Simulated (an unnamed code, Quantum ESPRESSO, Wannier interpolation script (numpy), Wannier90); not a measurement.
# 1T MoBr2 monolayer: anomalous Hall and Nernst conductivities from Wannier functions, part 3 of 3

Wanted: a Wannier model of 1T MoBr2 monolayer with spin–orbit coupling, checked against the run, and its Hall response.

Quantum ESPRESSO and Wannier90; PBE, plane waves, spinors with spin–orbit coupling; Wannier interpolation.

So far. Step 4 (The state with spin–orbit coupling): The run ends ferromagnetic, in the typed pattern.

## (11) Berry-phase sums

Level of this step: Wannier interpolation of PBE plane-wave DFT on spinors with spin-orbit coupling, PseudoDojo norm-conserving fully relativistic potentials; rigid bands, intrinsic parts; majority spin along the axis (Wannier interpolation script (numpy)).

The Berry curvature peaks sharply where spin–orbit coupling splits states near the Fermi energy, so the sum is repeated on finer meshes, and a temperature smooths the occupation step.

A script takes Wannier90's subspace and gauge as they are, with no iterations of its own, and reads the exact spin matrices. Pairs of states closer than 0.02 eV are damped in the spin and orbital sums (the key broadening serves the optics alone). Meshes are rounded to multiples of the Wannier mesh, and the results are averaged over the point group, which imposes its zeros and equalities. The cell holds 16.2 Å along the normal, vacuum included. Logs give S/cm of that cell; tables and results give the sheet's conductance, and components with a current or field along the normal have no meaning. The axis is that of the majority spin, which the programs print as a positive magnetization.

File berry.in:

```
seed = w
model = wannier90
reduce_mesh = true
fermi_energy = 1.26721
temperature = 100
threads = 4
electrons = 20
moments = -0.000 -0.000 1.537  0.000 -0.000 0.016  0.000 -0.000 0.016
meshes = 52 52 1  108 108 1  164 164 1
outer_window = -16.41 18.63
frozen_window = -16.41 3.41
broadening = 0.05
plane = -0.5 -0.5 -0.0  1 0 0  0 1 0
plane_points = 61
node_window = 0.2
node_mesh = 14
```

On the command line:

```bash
python berry.py berry.in
```

Log:

```text
Wannier interpolation of Berry-phase quantities

 bands 94, functions 28, k-points 16 (4 4 1), neighbours 8
 states in the outer window: 78 to 93; frozen: 25 to 27
 subspace: Omega_I = 34.4268 A^2 [...]; least singular value of the projections 2.27e-01; [...]; share on the trial orbitals 0.9692
 total spread 43.0933 A^2
   n      centre (A)                     spread (A^2)
   1    0.0000    0.0000    8.0800     3.1724
   2    0.0000    0.0000    8.0800     2.8899
   3    0.0000    0.0000    8.0800     1.3474
   4    0.0000    0.0000    8.0800     1.5726
   5    0.0000    0.0000    8.0800     1.4013
   6    0.0000    0.0000    8.0800     1.5145
[...]
sums are averaged over 12 operations of the point group (6 with time reversal)
 Fermi level of the model for 20 electrons at 100 K: 1.2767 eV (+9 meV from the typed one)
 model ready after 1 s

 anomalous Hall conductivity at the Fermi level (S/cm)
   mesh            T = 0: yz          zx          xy    |  T: yz          zx          xy       seconds   points summed
   52   52    1          0.0         0.0        66.5  |         0.0         0.0        71.4       0.9      2704
  108  108    1          0.0         0.0        74.3  |         0.0         0.0        73.0       0.5      1200
  164  164    1          0.0         0.0        66.9  |         0.0         0.0        72.0       0.9      2576
 mesh 52 52 1: spin Hall z:xy x:yz y:zx      29.3      -2.3      -1.8; orbital    -536.8    -109.4     472.1; Nernst   0.000   0.000   0.291
 mesh 108 108 1: spin Hall z:xy x:yz y:zx      30.0      -2.3      -1.8; orbital    -543.1    -109.4     480.3; Nernst   0.000   0.000   0.305
 mesh 164 164 1: spin Hall z:xy x:yz y:zx      29.6      -2.3      -1.8; orbital    -537.8    -109.4     474.7; Nernst   0.000   0.000   0.297
 largest part removed by the averaging on the shifted mesh 52 52 1 (noise of model and mesh): ahc 0, shc 0, ohc 4

 at the Fermi level, T = 100 K: states below 20.000, density of states 1.032 /eV a cell
 anomalous Nernst conductivity yz zx xy (A/(m K)):     0.000     0.000     0.297
 plasma energies xx yy zz (eV):    1.945    1.945    0.000
 spin moment of the model (muB):    0.000    0.000    1.994
 orbital moment about the atoms (muB):   0.0000   0.0000   0.0110
 spin Hall conductivity ((hbar/e) S/cm); rows current, columns field
   x        -1.1        0.0        0.0
             0.0        1.1       -2.3
             0.0        1.8        0.0
   y         0.0        1.1        2.3
             1.1        0.0        0.0
            -1.8        0.0        0.0
   z         0.0       29.6        0.0
           -29.6        0.0        0.0
             0.0        0.0        0.0
 orbital (atom-centred) Hall conductivity ((hbar/e) S/cm); rows current, columns field
   x      -135.7        0.0        0.0
             0.0      135.7     -109.4
             0.0     -474.7        0.0
   y         0.0      135.7      109.4
           135.7        0.0        0.0
           474.7        0.0        0.0
   z         0.0     -537.8        0.0
           537.8        0.0        0.0
             0.0        0.0        0.0
[...]
curvature map on 61 x 61 points: largest |Omega| x y z (A^2)        0.5        0.4       99.7

 touching points of neighbouring bands within 0.2 eV: 0 found (0 s; the search isn't exhaustive)
    k (fractional)              lower band  E-EF (eV)  Chern number

 done after 5 s
```

Elapsed: 5 s, on 4 threads of Arm Neoverse V2, shared host; peak memory 0.14 GiB.

The model follows the run's bands within 1.5 eV of the Fermi energy to 17 meV r.m.s. and 76 meV at worst, inside the 50 and 400 meV that were set as limits.

On the meshes from coarse to fine the Hall conductance at 100 K reads 0.298, 0.305 and 0.301 e²/h. The last step changes it by about 1 %, so at the Fermi energy the sum has settled for this model.

On the meshes from coarse to fine the spin Hall component z:xy at 100 K reads 0.122, 0.125 and 0.123 (hbar/e) e²/h. The value is small, and the last step changes it by about 0.002.

T = 100 K, mesh [164, 164, 1]. Table of anomalous Hall conductivity, xy by shift of the Fermi energy, zero at the neutral filling:

```tsv
shift of the Fermi energy (eV)	anomalous Hall conductivity, xy (e²/h)
-1.50	-0.698
-1.40	-0.245
-1.35	-0.024
-1.25	0.084
-1.20	0.068
-1.10	-0.017
-1.00	-0.017
-0.95	0.01
-0.85	0.117
-0.75	0.559
-0.70	0.553
-0.60	0.533
-0.55	0.896
-0.45	-0.049
-0.35	-0.014
-0.30	-0.124
-0.20	0.141
-0.10	1.26
-0.05	0.69
0.00	0.3
0.05	0.12
0.10	0.015
0.20	-0.101
0.30	-0.182
0.35	-0.216
0.45	-0.23
0.55	0.024
0.60	-0.335
0.70	-0.582
0.75	-0.663
0.85	-1.08
0.95	-0.801
1.00	-0.51
1.10	-1.40
1.20	-0.095
1.25	0.029
1.35	0.434
1.40	0.304
1.50	0.458
```

Bands and moments of 0 K. Anomalous Nernst conductivity, xy against T:

```tsv
T (K)	anomalous Nernst conductivity, xy (nA/K)
50	0.234
100	0.48
150	0.761
200	1.05
300	1.51
400	1.71
500	1.71
```

T = 100 K, mesh [164, 164, 1]. Spin Hall conductivity, z:xy against shift of the Fermi energy, zero at the neutral filling:

```tsv
shift of the Fermi energy (eV)	spin Hall conductivity, z:xy ((hbar/e) e²/h)
-1.50	0.276
-1.35	0.009
-1.20	-0.039
-1.05	0.01
-0.95	-0.015
-0.80	-0.124
-0.65	-0.634
-0.50	-0.245
-0.35	-0.005
-0.20	0.048
-0.05	0.297
0.00	0.123
0.05	0.038
0.20	-0.065
0.35	-0.121
0.50	-0.07
0.65	-0.509
0.80	-0.53
0.95	-0.453
1.05	-0.262
1.20	0.143
1.35	-0.052
1.50	-0.086
```

Sign(Ω) log10(1 + |Ω|/Å²), Ω along z of the filled states over k along [1.0, 0.0, 0.0] and k along [0.0, 1.0, 0.0].

Values, 12 rows by 16 columns, each cell a mean:
```
 0.02  0.02  0.02 -0.05 -0.20 -0.01  0.02  0.02  0.02  0.02  0.02  0.01 -0.01  0.02  0.02  0.02
 0.02  0.02  0.02  0.01 -0.48 -0.50  0.02  0.02  0.02  0.02  0.02  0.03 -0.01  0.00  0.03  0.02
-0.04  0.00  0.02  0.01 -0.02 -0.23 -0.11  0.01  0.01  0.02  0.00 -0.04 -0.01 -0.01 -0.01  0.00
-0.11 -0.56 -0.42 -0.06 -0.01 -0.09  0.09 -0.02  0.00 -0.05 -0.52 -0.54 -0.05  0.02  0.03  0.01
 0.02 -0.02 -0.17 -0.21 -0.02  0.15  0.50  0.40  0.19  0.00 -0.23 -0.13  0.01  0.02  0.02  0.02
 0.02  0.02  0.02  0.00 -0.05  0.21  0.55  0.35  0.43  0.44 -0.08  0.00  0.01  0.02  0.02  0.02
 0.02  0.02  0.02  0.01  0.00 -0.08  0.44  0.43  0.35  0.55  0.21 -0.05  0.00  0.02  0.02  0.02
 0.02  0.02  0.02  0.01 -0.13 -0.23  0.00  0.19  0.40  0.50  0.15 -0.02 -0.21 -0.17 -0.02  0.02
 0.01  0.03  0.02 -0.05 -0.54 -0.52 -0.05  0.00 -0.02  0.09 -0.09 -0.01 -0.06 -0.42 -0.56 -0.11
 0.00 -0.01 -0.01 -0.01 -0.04  0.00  0.02  0.01  0.01 -0.11 -0.23 -0.02  0.01  0.02  0.00 -0.04
 0.02  0.03  0.00 -0.01  0.03  0.02  0.02  0.02  0.02  0.02 -0.50 -0.48  0.01  0.02  0.02  0.02
 0.02  0.02  0.02 -0.01  0.01  0.02  0.02  0.02  0.02  0.02 -0.01 -0.20 -0.05  0.02  0.02  0.02
```
Columns: k along [1.0, 0.0, 0.0] from -0.5 to 0.5; rows upwards: k along [0.0, 1.0, 0.0] from -0.5 to 0.5.

## (12) Size in conductance quanta

The log gives 72.0 S/cm for a cell 16.16 Å high. A sheet's conductance is that value times the height: 72.0 S/cm × 16.16×10⁻⁸ cm = 1.164×10⁻⁵ S. One quantum is e²/h = 3.874×10⁻⁵ S, so the sheet carries 0.301 e²/h, whatever the vacuum.

## (13) Summary of results

* state: ferromagnetic
* anomalous Hall conductivity at 100 K, σ_xy: 0.301 e²/h
* anomalous Nernst conductivity at 100 K, α_xy: 0.48 nA/K
* spin Hall conductivity z:xy (spin:current,field) at 100 K: 0.123 (hbar/e) e²/h
* Wannier functions: 28, miss along the path 17 meV r.m.s. near the Fermi energy

In words: At 100 K the intrinsic Hall conductivity of the sheet is 0.301 e²/h. The spin Hall conductivity z:xy is 0.123 (hbar/e) e²/h. A shift of the Fermi energy by ±0.1 eV moves the largest component between 0.015 and 1.26 e²/h, so doping, disorder or another functional can change it much. The curvature on the map reaches about 100 Å². In the results only the spin Hall component with the spin along the moments is given; where spin–orbit splittings are small, it also hangs on the damping of close pairs (0.02 eV here). Only the intrinsic part is computed; wherever there are carriers, scattering adds side-jump and skew parts of either sign. The typed magnetic state was kept; it was not shown to be the lowest, and a real sample may order otherwise. Without a Hubbard U, semilocal functionals describe the d shells of such compounds poorly.

[Logs and program files are shortened in this print: banners, set-up blocks, solver, clock and traceback lines can be left out without a mark of their own.]

[Logs are printed without paths, hosts, clocks, repeated set-up lines and the standing remarks that a program may print on its own settings, such as how far it seeks lower states.]

[Hosts, paths, dates, database ids (printed as entryN), source tags and the programs' standing remarks are cut or masked in the printed files.]

[Where a cell is said to come from a database of computed structures, the database is the Materials Project.]

[Lattice constants of own cells that a recipe calls measured were typed without a cited source.]

[This study's Quantum ESPRESSO runs used version 7.5.]
